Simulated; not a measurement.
```json
{"subject": "Tc of Au-Ti-Ti-Au stack of (100) layers from its phonons", "lattice_ang": [[2.8703, 0.0, 0.0], [0.0, 2.8703, 0.0], [0.0, 0.0, 36.1998]], "atoms": [["Au", 0.0, 0.0, 0.1588], ["Ti", 0.5, 0.5, 0.2107], ["Ti", 1.0, 1.0, 0.2644], ["Au", 0.5, 0.5, 0.3163]], "method": "DFT PBEsol, scalar-relativistic, plane waves, PAW; PAW set soft_1", "program": "unnamed code", "settings_of_one_run": "cutoff 420 eV, 9×9×1 k-mesh, Methfessel-Paxton occupations, smearing width 0.2 eV, 16×16×1 scattering mesh, 3×3×1 q-mesh, PAW set soft 1", "cost": "9 runs, 26 min in all on 4 threads of Arm Neoverse V2, shared host (the runs of this entry)", "notes": "Values taken over the cell’s volume include its vacuum. The program’s warnings: symmetry narrowed by fft grid. No spin–orbit coupling, which matters for Au. The structure is a hand-built model. By the run’s own test λ is not converged in the fine mesh: it moves by 11 % between the two finest. The run’s transport test calls it not converged in the mesh; ρ(300 K) moves by 4 % in the component that moves most. μ* is a typed number, phonons are harmonic, and spin fluctuations are left out; with λ this near or under μ*(1 + 0.62 λ), the formulas give Tc only to its order of magnitude, or none.", "results": {"meshes": "q 3×3×1, k 9×9×1, scattering 16×16×1", "coupling_constant_lambda": "0.180", "log_mean_phonon_energy_omega_log": "15.8 meV"}}
```

[Logs are printed without paths, hosts, clocks, repeated set-up lines and the standing remarks that a program may print on its own settings, such as how far it seeks lower states.]

[Hosts, paths, dates, database ids (printed as entryN), source tags and the programs' standing remarks are cut or masked in the printed files.]
